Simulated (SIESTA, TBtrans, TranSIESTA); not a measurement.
# 11 atomic layers of GaSb(001), Sb-terminated, between W(100) leads (relaxed at zero bias, lead layers held): electron transport, part 3 of 4

Aim: how much does the transmission of 11 atomic layers of GaSb(001), Sb-terminated, between W(100) leads (relaxed at zero bias, lead layers held) hang on the level of theory, and what does each level cost? The current runs along the third cell vector; the first and last atoms are layers of the leads.

SIESTA 5.4.2, TranSIESTA 5.4.2 and TBtrans 5.4.2; PBE, numerical atomic orbitals (DZP), PseudoDojo norm-conserving files converted to PSML; other levels are named step by step (the session's first sound run).

So far. Step 4 (Self-consistent junction, 0 V): The cycle met its tolerances with 300 electrons missing, so this case is not a sound solution and its transmission is not used. The charge balance is the check that shows it. Step 5 (The junction at zero bias, case periodic cell): Counted from each run's Fermi level, the end layer's on-site energies lie 0.048 eV from those of the bulk electrode, a small step on average.

**6. Transmission at zero bias**

This step: PBE, numerical atomic orbitals (DZP), PseudoDojo norm-conserving files converted to PSML; Hamiltonian of the periodic cell between leads' self-energies (TBtrans 5.4.2).

T(E) comes from the Green function of the saved Hamiltonian with both leads attached, energy by energy.

The input, TBT.fdf:

```
TS.Voltage 0 eV
TBT.HS DEV.TSHS
%block TBT.k
  12 0 0 0.0
  0 12 0 0.0
  0 0 1 0.0
%endblock TBT.k
%block TBT.Contour.line
  from -0.62 eV to 0.62 eV
  delta 0.04 eV
  method mid-rule
%endblock TBT.Contour.line
TBT.T.Bulk true
TBT.DOS.Gf true
TBT.T.Eig 0
TBT.Elecs.Eta 0.0001 eV
%include DEV.fdf
```

Launch:

```
OMP_NUM_THREADS=1 mpirun -n 4 tbtrans TBT.fdf > periodic.tbt0.out
```

The log of the run:

```text
[set-up: chosen lines alone; mixer, timer, moment and ruler lines and repeats of a warning are left out throughout]
                           *  WELCOME TO TBtrans  *
reinit: Reading from file TBT.fdf
reinit: System Label: DEV
tbt: Number of transport k-points = 74
tbt: Electronic temperature (reference)             =  300.0000 K
tbt: No applied bias
tbt:           >> Electrodes <<
tbt: >> Left
tbt:   Chemical shift                               =    0.000000 eV
tbt:   Electronic temperature                       =  300.000000 K
tbt:   Electrode self-energy imaginary Eta          =  0.1000E-03 eV
tbt: >> Right
tbt:   Chemical shift                               =    0.000000 eV
tbt:   Electronic temperature                       =  300.000000 K
tbt:   Electrode self-energy imaginary Eta          =  0.1000E-03 eV
ts:              >> TBtrans contour <<
 Left principal cell is perfect!
 Right principal cell is perfect!
Region (21): [A]-device
  [ 9 -- 29 ]
  [ 1 -- 8 ]
  [ 9 -- 14 ]
  [ 30 -- 37 ]
  [ 23 -- 29 ]
Region (4): [TRI] device region
tbt: [memory] sum of electrode and sparse: 21.855 MB
tbt: Estimated file size of DEV.TBT.nc: 6.092 MB
[...]
Currents (ensure entire Fermi function window):
Left -> Right, V [V] / I [A]:  0.00000     V /  0.00000     A
Left -> Right, V [V] / P [W]:  0.00000     V /  0.00000     W
```

Wall time 4 min (4 MPI ranks of Arm Neoverse V1, shared host); peak memory 0.27 GiB.

This step gave:

```
transmission at the Fermi level : 0.09178
open channels of the lead       : 2.568
conductance                     : 0.1008 G₀
conductance per area            : 3.86e13 S/m²
```

One spin. The transmission by energy, zero at the Fermi level:

```csv
energy (eV),transmission
-0.600,0.0618
-0.560,0.0703
-0.480,0.0842
-0.440,0.0943
-0.360,0.0777
-0.320,0.133
-0.240,0.137
-0.200,0.166
-0.160,0.156
-0.080,0.125
-0.040,0.104
0.000,0.0918
0.040,0.0951
0.080,0.116
0.160,0.0884
0.200,0.0997
0.240,0.0998
0.320,0.0815
0.360,0.0855
0.440,0.101
0.480,0.134
0.560,0.152
0.600,0.143
```

At the mean Fermi level; k in fractions of b1, b2. Transmission by k, the first 40 of 74 rows:

```csv
k1,k2,weight,t
-0.4167,0,0.01389,0.01168
-0.3333,0,0.01389,0.05653
-0.25,0,0.01389,0.5011
-0.1667,0,0.01389,0.09761
-0.08333,0,0.01389,0.9645
0,0,0.006944,0.008604
0.5,0,0.006944,4.13e-7
-0.4167,0.08333,0.01389,0.04964
-0.3333,0.08333,0.01389,0.03947
-0.25,0.08333,0.01389,0.0928
-0.1667,0.08333,0.01389,0.3061
-0.08333,0.08333,0.01389,0.6022
0,0.08333,0.01389,0.9691
0.08333,0.08333,0.01389,0.6022
0.1667,0.08333,0.01389,0.3061
0.25,0.08333,0.01389,0.0928
0.3333,0.08333,0.01389,0.03947
0.4167,0.08333,0.01389,0.04964
0.5,0.08333,0.01389,2.54e-8
-0.4167,0.1667,0.01389,2.73e-6
-0.3333,0.1667,0.01389,0.009635
-0.25,0.1667,0.01389,0.001255
-0.1667,0.1667,0.01389,0.01606
-0.08333,0.1667,0.01389,0.3032
0,0.1667,0.01389,0.1064
0.08333,0.1667,0.01389,0.3032
0.1667,0.1667,0.01389,0.01606
0.25,0.1667,0.01389,0.001255
0.3333,0.1667,0.01389,0.009635
0.4167,0.1667,0.01389,2.73e-6
0.5,0.1667,0.01389,1.91e-10
-0.4167,0.25,0.01389,4.18e-5
-0.3333,0.25,0.01389,0.003823
-0.25,0.25,0.01389,2.36e-6
-0.1667,0.25,0.01389,0.001385
-0.08333,0.25,0.01389,0.105
0,0.25,0.01389,0.5261
0.08333,0.25,0.01389,0.105
0.1667,0.25,0.01389,0.001385
0.25,0.25,0.01389,2.36e-6
```

Mulliken DOS an atom, one spin over height of the atomic layer and energy from the Fermi level.

Values in states/eV, 22 rows by 16 columns, each cell a mean:
```
 0.3  0.4  0.2  0.1  0.1  0.1  0.1  0.0  0.1  0.1  0.1  0.1  0.2  0.4  0.2  0.4
 0.3  0.4  0.2  0.1  0.1  0.1  0.1  0.0  0.1  0.1  0.1  0.1  0.2  0.4  0.2  0.5
 0.3  0.4  0.2  0.1  0.1  0.1  0.1  0.0  0.1  0.1  0.1  0.1  0.2  0.4  0.2  0.5
 0.2  0.4  0.1  0.1  0.1  0.0  0.0  0.0  0.0  0.0  0.1  0.1  0.2  0.6  0.2  0.6
 0.2  0.4  0.2  0.1  0.1  0.0  0.1  0.0  0.1  0.0  0.1  0.1  0.2  0.4  0.2  0.4
 0.2  0.4  0.2  0.1  0.1  0.0  0.1  0.0  0.1  0.0  0.1  0.1  0.1  0.3  0.2  0.3
 0.2  0.4  0.2  0.1  0.1  0.0  0.1  0.0  0.1  0.1  0.1  0.1  0.2  0.4  0.2  0.3
 0.2  0.6  0.4  0.2  0.3  0.1  0.3  0.1  0.3  0.1  0.3  0.2  0.4  0.6  0.2  0.3
 0.3  0.8  0.7  0.4  0.6  0.2  0.6  0.2  0.6  0.2  0.7  0.4  0.8  1.0  0.3  0.4
 0.2  0.5  0.2  0.2  0.1  0.1  0.1  0.0  0.1  0.1  0.1  0.2  0.3  0.6  0.2  0.3
 0.3  0.5  0.2  0.1  0.1  0.1  0.1  0.0  0.1  0.1  0.1  0.1  0.2  0.5  0.2  0.4
 0.3  0.6  0.2  0.2  0.1  0.1  0.1  0.0  0.1  0.1  0.2  0.2  0.3  0.7  0.3  0.5
 0.2  0.5  0.2  0.2  0.1  0.1  0.1  0.0  0.1  0.1  0.1  0.2  0.2  0.5  0.2  0.4
 0.2  0.6  0.2  0.2  0.2  0.1  0.1  0.0  0.1  0.1  0.2  0.2  0.2  0.6  0.2  0.4
 0.3  0.7  0.3  0.2  0.1  0.1  0.1  0.0  0.1  0.1  0.2  0.3  0.4  0.9  0.3  0.5
 0.2  0.6  0.2  0.1  0.1  0.1  0.1  0.0  0.1  0.1  0.1  0.1  0.2  0.6  0.2  0.3
 0.3  1.2  0.3  0.2  0.2  0.1  0.1  0.1  0.1  0.1  0.2  0.2  0.3  1.2  0.3  0.4
 0.8 13.4  2.2  0.0  0.6  0.1  0.1  0.0  0.0  0.0  0.1  0.1  0.2  0.6  0.2  0.3
 0.3  0.7  0.2  0.1  0.1  0.0  0.0  0.0  0.0  0.0  0.1  0.1  0.2  0.7  0.3  0.4
 0.3  0.7  0.2  0.1  0.1  0.0  0.1  0.0  0.1  0.0  0.1  0.1  0.2  0.7  0.3  0.4
 0.3  0.7  0.2  0.1  0.1  0.0  0.1  0.0  0.1  0.0  0.1  0.1  0.2  0.8  0.3  0.4
 0.9  3.6  1.2  0.8  1.1  0.6  0.9  0.5  0.9  0.6  1.0  0.8  1.2  3.5  0.8  0.7
```
Columns: height of the atomic layer (Å) from 7.17 to 31.4 (not evenly spaced); rows upwards: energy from the Fermi level (eV) from -0.6 to 0.6.

One spin. Table of open channels of the lead by energy, zero at the Fermi level:

energy (eV), open channels of the lead and a bar from the least value:
```
   -0.600       2.43 #####
   -0.560       2.46 #####
   -0.520       2.49 ######
   -0.480       2.32 ###
   -0.440       2.35 ###
   -0.400       2.29 ##
   -0.360       2.24 #
   -0.320       2.24 #
   -0.280       2.18 
   -0.240       2.29 ##
   -0.200       2.32 ###
   -0.160       2.37 ####
   -0.120       2.32 ###
   -0.080       2.37 ####
   -0.040       2.33 ###
    0.000       2.57 #######
    0.040       2.60 ########
    0.080       2.60 ########
    0.120       2.68 ##########
    0.160       2.85 #############
    0.200       2.87 #############
    0.240       2.93 ##############
    0.280       3.21 ####################
    0.320       3.21 ####################
    0.360       3.23 ####################
    0.400       3.37 #######################
    0.440       3.60 ###########################
    0.480       3.62 ############################
    0.520       3.62 ############################
    0.560       3.61 ############################
    0.600       3.73 ##############################
```

One spin; device region. Table of density of states, device by energy, zero at the Fermi level; read off at these points:

```csv
energy (eV),"density of states, device (states/eV)"
-0.600,36.8
-0.560,7.78
-0.520,4.92
-0.480,5.92
-0.440,6.07
-0.400,4.51
-0.360,46.2
-0.320,10.00
-0.280,5.22
-0.240,4.91
-0.200,7.98
-0.160,5.01
-0.120,5.93
-0.080,4.70
-0.040,6.92
0.000,5.27
0.040,4.66
0.080,4.60
0.120,7.23
0.160,14.2
0.200,4.35
0.240,4.48
0.280,3.55
0.320,3.79
0.360,3.87
0.400,3.98
0.440,5.43
0.480,4.01
0.520,4.65
0.560,4.67
0.600,4.75
```

The conductance is 0.101 G0. By hand: With G0 = 2e²/h = 77.48 µS, G = 0.101 × 77.48 µS = 7.81 µS, a resistance of 128 kΩ a cell. Per area that is a resistance of 0.0259 Ω µm².

**7. The junction at zero bias, case basis SZP, periodic cell**

This step: PBE, numerical atomic orbitals (SZP), PseudoDojo norm-conserving files converted to PSML; periodic run of the junction (SIESTA 5.4.2).

Changed here: basis SZP, periodic cell. A smaller basis is cheaper as a rule and a larger one more complete; the conductance shows what that is worth. The electrode was run again at this level first.

The input, DEV.fdf:

```
SystemLabel DEV
NumberOfAtoms 37
NumberOfSpecies 3
%block ChemicalSpeciesLabel
  1 74 W
  2 51 Sb
  3 31 Ga
%endblock ChemicalSpeciesLabel
LatticeConstant 1.0 Ang
%block LatticeVectors
  4.497199 0.000000 0.000000
  0.000000 4.497199 0.000000
  0.000000 0.000000 38.553821
%endblock LatticeVectors
AtomicCoordinatesFormat Ang
%block AtomicCoordinatesAndAtomicSpecies
  0.000000 0.000000 0.795000 1
  2.248600 2.248600 0.795000 1
  2.248600 0.000000 2.385000 1
  0.000000 2.248600 2.385000 1
  0.000000 0.000000 3.975000 1
  2.248600 2.248600 3.975000 1
  2.248600 0.000000 5.565000 1
  0.000000 2.248600 5.565000 1
  0.000000 0.000002 7.140862 1
  2.248600 2.248599 7.196220 1
  2.248601 -0.000000 8.680718 1
  -0.000000 2.248600 8.672443 1
  0.000001 0.000002 10.450183 2
  2.248600 0.000001 12.255886 3
  2.248600 2.248600 13.819745 2
  0.000000 2.248600 15.404592 3
  0.000000 0.000000 16.950312 2
  2.248600 0.000000 18.481337 3
  2.248600 2.248600 20.012799 2
  0.000000 2.248600 21.557112 3
  0.000000 0.000000 23.139826 2
  2.248600 -0.000000 24.698816 3
  2.248598 2.248599 26.505558 2
  2.248613 0.000000 28.279067 1
  -0.000001 2.248599 28.285661 1
  0.000006 0.000001 29.764136 1
  2.248600 2.248600 29.819010 1
  2.248601 0.000001 31.396810 1
  0.000001 2.248600 31.394188 1
  0.000000 0.000000 32.988821 1
  2.248600 2.248600 32.988821 1
  2.248600 0.000000 34.578821 1
  0.000000 2.248600 34.578821 1
  0.000000 0.000000 36.168821 1
  2.248600 2.248600 36.168821 1
  2.248600 0.000000 37.758821 1
  0.000000 2.248600 37.758821 1
%endblock AtomicCoordinatesAndAtomicSpecies
XC.Functional GGA
XC.Authors PBE
PAO.BasisSize SZP
PAO.EnergyShift 0.01 Ry
PAO.SplitNorm 0.15
Mesh.Cutoff 300 Ry
ElectronicTemperature 300 K
Spin non-polarized
MaxSCFIterations 200
SCF.MustConverge true
SCF.DM.Tolerance 0.0001
SCF.H.Tolerance 0.001 eV
SCF.Mixer.Method Pulay
SCF.Mixer.Weight 0.05
SCF.Mixer.History 10
WriteMullikenPop 1
%block kgrid.MonkhorstPack
  6 0 0 0.0
  0 6 0 0.0
  0 0 2 0.0
%endblock kgrid.MonkhorstPack
%block TS.Elecs
  Left
  Right
%endblock TS.Elecs
%block TS.Elec.Left
  HS ELEC.TSHS
  DM-init bulk
  chemical-potential Left
  semi-inf-direction -A3
  electrode-position 1
  bulk true
  Eta 0.0001 eV
  Out-of-core true
  tbt.Out-of-core false
%endblock TS.Elec.Left
%block TS.Elec.Right
  HS ELEC.TSHS
  DM-init bulk
  chemical-potential Right
  semi-inf-direction +A3
  electrode-position end -1
  bulk true
  Eta 0.0001 eV
  Out-of-core true
  tbt.Out-of-core false
%endblock TS.Elec.Right
%block TS.ChemPots
  Left
  Right
%endblock TS.ChemPots
%block TS.ChemPot.Left
  mu V/2
  contour.eq
    begin
      C-Left
      T-Left
    end
%endblock TS.ChemPot.Left
%block TS.Contour.C-Left
  part circle
  from -100.0 eV + V/2 to -10 kT + V/2
  points 40
  method g-legendre
%endblock TS.Contour.C-Left
%block TS.Contour.T-Left
  part tail
  from prev to inf
  points 10
  method g-fermi
%endblock TS.Contour.T-Left
%block TS.ChemPot.Right
  mu -V/2
  contour.eq
    begin
      C-Right
      T-Right
    end
%endblock TS.ChemPot.Right
%block TS.Contour.C-Right
  part circle
  from -100.0 eV - V/2 to -10 kT - V/2
  points 40
  method g-legendre
%endblock TS.Contour.C-Right
%block TS.Contour.T-Right
  part tail
  from prev to inf
  points 10
  method g-fermi
%endblock TS.Contour.T-Right
TS.Elecs.Neglect.Principal true
TS.Contours.Eq.Pole 2.5 eV
%block TS.Contours.nEq
  neq
%endblock TS.Contours.nEq
%block TS.Contour.nEq.neq
  part line
  from -|V|/2 - 5 kT to |V|/2 + 5 kT
  delta 0.02 eV
  method mid-rule
%endblock TS.Contour.nEq.neq
Diag.ParallelOverK true
SaveElectrostaticPotential true
DM.UseSaveDM true
SolutionMethod diagon
TS.HS.Save true
```

Launch:

```
OMP_NUM_THREADS=1 mpirun -n 4 siesta DEV.fdf > szp.scf0.out
```

The log of the run:

```text
[...]
initatomlists: Number of atoms, orbitals, and projectors:     37   492  1030
siesta: k-grid: Number of k-points = 46
Attempting to read DM from file... Failed...
InitMesh: MESH = 48 x 48 x 432 = 995328
[...]
iscf     Eharris(eV)        E_KS(eV)     FreeEng(eV)     dDmax    Ef(eV) dHmax(eV)
[...]
scf:   24   -78876.391317   -78876.391304   -78876.437952  0.000066 -3.314677  0.002426
   scf:   25   -78876.391328   -78876.391316   -78876.437954  0.000073 -3.314584  0.001558
   scf:   26   -78876.391334   -78876.391325   -78876.437955  0.000048 -3.314535  0.001139
   scf:   27   -78876.391330   -78876.391328   -78876.437956  0.000018 -3.314535  0.000830
[...]
SCF Convergence by DM+H criterion
max |DM_out - DM_in|         :     0.0000177383
max |H_out - H_in|      (eV) :     0.0008298244
SCF cycle converged after 27 iterations
siesta:         Total =  -78876.391328
siesta:         Fermi =      -3.314535
Job completed
```

Run time: 3.7 min. Hardware: 4 MPI ranks; peak memory 1.4 GiB.

Counted from each run's Fermi level, the end layer's on-site energies lie 0.051 eV from those of the bulk electrode, a step that scatters a little.

**8. Transmission at zero bias**

This step: PBE, numerical atomic orbitals (SZP), PseudoDojo norm-conserving files converted to PSML; Hamiltonian of the periodic cell between leads' self-energies (TBtrans 5.4.2).

TBT.fdf is that of step 6.

Launch:

```
OMP_NUM_THREADS=1 mpirun -n 4 tbtrans TBT.fdf > szp.tbt0.out
```

The log of the run:

```text
[set-up: chosen lines alone; mixer, timer, moment and ruler lines and repeats of a warning are left out throughout]
                           *  WELCOME TO TBtrans  *
reinit: Reading from file TBT.fdf
reinit: System Label: DEV
tbt: Number of transport k-points = 74
tbt: Electronic temperature (reference)             =  300.0000 K
tbt: No applied bias
tbt:           >> Electrodes <<
tbt: >> Left
tbt:   Chemical shift                               =    0.000000 eV
tbt:   Electronic temperature                       =  300.000000 K
[...]
tbt:   Electronic temperature                       =  300.000000 K
tbt:   Electrode self-energy imaginary Eta          =  0.1000E-03 eV
ts:              >> TBtrans contour <<
 Left principal cell is perfect!
 Right principal cell is perfect!
Region (21): [A]-device
  [ 9 -- 29 ]
  [ 1 -- 8 ]
  [ 9 -- 14 ]
  [ 30 -- 37 ]
  [ 23 -- 29 ]
Region (4): [TRI] device region
tbt: [memory] sum of electrode and sparse: 12.405 MB
tbt: Estimated file size of DEV.TBT.nc: 4.340 MB
[...]
Currents (ensure entire Fermi function window):
Left -> Right, V [V] / I [A]:  0.00000     V /  0.00000     A
Left -> Right, V [V] / P [W]:  0.00000     V /  0.00000     W
```

Run time: 81 s. Hardware: 4 MPI ranks; peak memory 0.23 GiB.

One spin. The transmission by energy, zero at the Fermi level:

```csv
energy (eV),transmission
-0.600,0.0270
-0.560,0.0810
-0.480,0.0725
-0.440,0.106
-0.360,0.0866
-0.320,0.121
-0.240,0.127
-0.200,0.170
-0.160,0.149
-0.080,0.132
-0.040,0.115
0.000,0.0932
0.040,0.0905
0.080,0.104
0.120,0.108
0.160,0.0709
0.200,0.0627
0.240,0.0874
0.320,0.0623
0.360,0.0757
0.440,0.0708
0.480,0.0838
0.560,0.137
0.600,0.130
```

The conductance is 0.102 G0, 1.3 % over that of the case periodic cell. Per area that is a resistance of 0.0256 Ω µm².

**9. The junction at zero bias, case functional LDA, periodic cell**

This step: LDA, numerical atomic orbitals (DZP), PseudoDojo norm-conserving files converted to PSML; periodic run of the junction (SIESTA 5.4.2).

Changed here: functional LDA, periodic cell. The functional moves the levels of the channel against the Fermi level. The electrode was run again at this level first.

DEV.fdf: that of step 7 with these lines changed.

```diff
@@ -54,5 +54,5 @@
 %endblock AtomicCoordinatesAndAtomicSpecies
-XC.Functional GGA
-XC.Authors PBE
-PAO.BasisSize SZP
+XC.Functional LDA
+XC.Authors PW92
+PAO.BasisSize DZP
 PAO.EnergyShift 0.01 Ry
```

Launch:

```
OMP_NUM_THREADS=1 mpirun -n 4 siesta DEV.fdf > lda.scf0.out
```

The log of the run:

```text
[...]
initatomlists: Number of atoms, orbitals, and projectors:     37   692  1030
siesta: k-grid: Number of k-points = 46
Attempting to read DM from file... Failed...
InitMesh: MESH = 48 x 48 x 432 = 995328
[...]
iscf     Eharris(eV)        E_KS(eV)     FreeEng(eV)     dDmax    Ef(eV) dHmax(eV)
[...]
scf:   25   -78881.705757   -78881.705754   -78881.761330  0.000066 -3.597564  0.002102
   scf:   26   -78881.705754   -78881.705754   -78881.761331  0.000033 -3.597566  0.001498
   scf:   27   -78881.705752   -78881.705753   -78881.761332  0.000019 -3.597564  0.001072
   scf:   28   -78881.705744   -78881.705749   -78881.761332  0.000052 -3.597558  0.000449
[...]
SCF Convergence by DM+H criterion
max |DM_out - DM_in|         :     0.0000515501
max |H_out - H_in|      (eV) :     0.0004488584
SCF cycle converged after 28 iterations
siesta:         Total =  -78881.705749
siesta:         Fermi =      -3.597558
Job completed
```

Elapsed: 9.5 min, on 4 MPI ranks; peak memory 1.8 GiB.

Counted from each run's Fermi level, the end layer's on-site energies lie 0.046 eV from those of the bulk electrode, a small step on average. The largest force on an atom between the electrode layers is 0.65 eV/Å.

**10. Transmission at zero bias**

This step: LDA, numerical atomic orbitals (DZP), PseudoDojo norm-conserving files converted to PSML; Hamiltonian of the periodic cell between leads' self-energies (TBtrans 5.4.2).

TBT.fdf is that of step 8.

Launch:

```
OMP_NUM_THREADS=1 mpirun -n 4 tbtrans TBT.fdf > lda.tbt0.out
```

The log of the run:

```text
[set-up: chosen lines alone; mixer, timer, moment and ruler lines and repeats of a warning are left out throughout]
                           *  WELCOME TO TBtrans  *
reinit: Reading from file TBT.fdf
reinit: System Label: DEV
tbt: Number of transport k-points = 74
tbt: Electronic temperature (reference)             =  300.0000 K
tbt: No applied bias
tbt:           >> Electrodes <<
tbt: >> Left
tbt:   Chemical shift                               =    0.000000 eV
tbt:   Electronic temperature                       =  300.000000 K
[...]
tbt:   Electronic temperature                       =  300.000000 K
tbt:   Electrode self-energy imaginary Eta          =  0.1000E-03 eV
ts:              >> TBtrans contour <<
 Left principal cell is perfect!
 Right principal cell is perfect!
Region (21): [A]-device
  [ 9 -- 29 ]
  [ 1 -- 8 ]
  [ 9 -- 14 ]
  [ 30 -- 37 ]
  [ 23 -- 29 ]
Region (4): [TRI] device region
tbt: [memory] sum of electrode and sparse: 21.699 MB
tbt: Estimated file size of DEV.TBT.nc: 6.092 MB
[...]
Currents (ensure entire Fermi function window):
Left -> Right, V [V] / I [A]:  0.00000     V /  0.00000     A
Left -> Right, V [V] / P [W]:  0.00000     V /  0.00000     W
```

Wall time 4 min (4 MPI ranks); peak memory 0.27 GiB.

One spin. Table of transmission by energy, zero at the Fermi level:

energy (eV), transmission and a bar from the least value:
```
   -0.600      0.056 
   -0.560      0.089 #########
   -0.520      0.062 ##
   -0.480      0.094 ##########
   -0.440      0.090 #########
   -0.400      0.078 ######
   -0.360      0.087 ########
   -0.320      0.142 #######################
   -0.280      0.132 ####################
   -0.240      0.144 ########################
   -0.200      0.168 ##############################
   -0.160      0.161 ############################
   -0.120      0.142 #######################
   -0.080      0.128 ###################
   -0.040      0.100 ############
    0.000      0.096 ###########
    0.040      0.122 #################
    0.080      0.117 ################
    0.120      0.143 #######################
    0.160      0.116 ################
    0.200      0.112 ###############
    0.240      0.116 ################
    0.280      0.100 ############
    0.320      0.099 ###########
    0.360      0.099 ############
    0.400      0.109 ##############
    0.440      0.132 ####################
    0.480      0.146 ########################
    0.520      0.132 ####################
    0.560      0.151 #########################
    0.600      0.161 ############################
```

The conductance is 0.108 G0, 7.3 % over that of the case periodic cell. That is a thermal mean; T at the Fermi level itself gives 0.0957 G0, and T(E) is not smooth near it. Per area that is a resistance of 0.0241 Ω µm².

[end of part 3 of 4]

[Logs are printed without paths, hosts, clocks, repeated set-up lines and the standing remarks that a program may print on its own settings, such as how far it seeks lower states.]

[Hosts, paths, dates, database ids (printed as entryN), source tags and the programs' standing remarks are cut or masked in the printed files.]

[The hand estimate by Mott's formula is printed only where it lies within 25 % of the full integral.]
